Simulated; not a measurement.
# W2NCl2 MXene bilayer, AB: dipole of the cell against applied field, fitted and tested on a withheld row

System: W2NCl2 MXene bilayer, AB, 4 Cl, 4 W and 2 N in the cell. Cell as run: a = 2.922, b = 2.922, c = 34.593 Å, angles 90.0, 90.0, 120.0°, 10 atoms. From the study “W2NCl2 MXene bilayer (AB) in a perpendicular field”.

Method: plane-wave DFT, PBE-D4, built-in PAW; response to a field along the normal, atoms held. The program's warnings: xc potential rough in thin density. There is no gap over 0.03 eV, with or without the field. The first relaxation ran with spin and lost its moment, and the later runs have none; other magnetic states were not tried. Spin-orbit coupling is left out, which matters for the bands of elements this heavy.

Results; the value marked ? is withheld:

```
applied field (V/Å)  dipole of the cell (e·Å)
              -0.25                   -0.1888
              -0.03                   -0.0226
                  0                    0.0000
               0.03                    0.0227
               0.15                         ?
               0.25                    0.1888
```

What dipole of the cell should the row at applied field = 0.15 V/Å hold? Fit a suitable law to the other rows.

**Law.** In a weak field the induced dipole is proportional to the field, so the points should lie on a straight line whose intercept is the permanent dipole. In symbols, p = c0 + c1 F, with dipole of the cell in e·Å.

**Fit.** Least squares on 5 rows: the means are 0 for F and 2.0000e-5 for the value; the sums about the means are Sxx = 0.1268 and Sxy = 0.095759. So c1 = Sxy/Sxx = 0.755197 and c0 = 2.0000e-5 − c1 × 0 = 2.0000e-5.

```
applied field (V/Å)  computed       fit  computed − fit
              -0.25   -0.1888  -0.18878        -0.00002
              -0.03   -0.0226  -0.02264         0.00004
                  0    0.0000   0.00002        -0.00002
               0.03    0.0227   0.02268         0.00002
               0.25    0.1888   0.18882        -0.00002
```

The slope, 0.755 e Å²/V, is the response of the cell; times 14.40 eV Å it is a polarisability volume α of 10.9 Å³. Over the cell's area of 7.392 Å², 4πα/A = 18.5 Å, which in a slab model is d (1 − 1/ε).

**Prediction.** At applied field = 0.15 V/Å the law predicts 0.11330 e·Å. The computed value is 0.1133 e·Å, within one unit of its last digit of the prediction. The row lies between fitted rows, so this is an interpolation. The miss is of the size of the rounding of the printed values.

Measured cost of this study's runs, whether or not they are used above (PBE-D4, W2NCl2, 10 atoms, k-mesh 18×18×1, cutoff 420 eV), all on 4 threads of Arm Neoverse V1, shared host:

| run | runs | wall time |
| --- | --- | --- |
| SCF, bands and DOS | 2 | 47 to 51 s each |
| SCF and bands | 4 | 34 to 35 s each |

[Logs are printed without paths, hosts, clocks, repeated set-up lines and the standing remarks that a program may print on its own settings, such as how far it seeks lower states.]

[Hosts, paths, dates, database ids (printed as entryN), source tags and the programs' standing remarks are cut or masked in the printed files.]

[Maps of the electrostatic potential energy from the program leave out the sawtooth potential of an applied field or a dipole correction, so their vacuum need not be flat; planar profiles and work functions include it.]
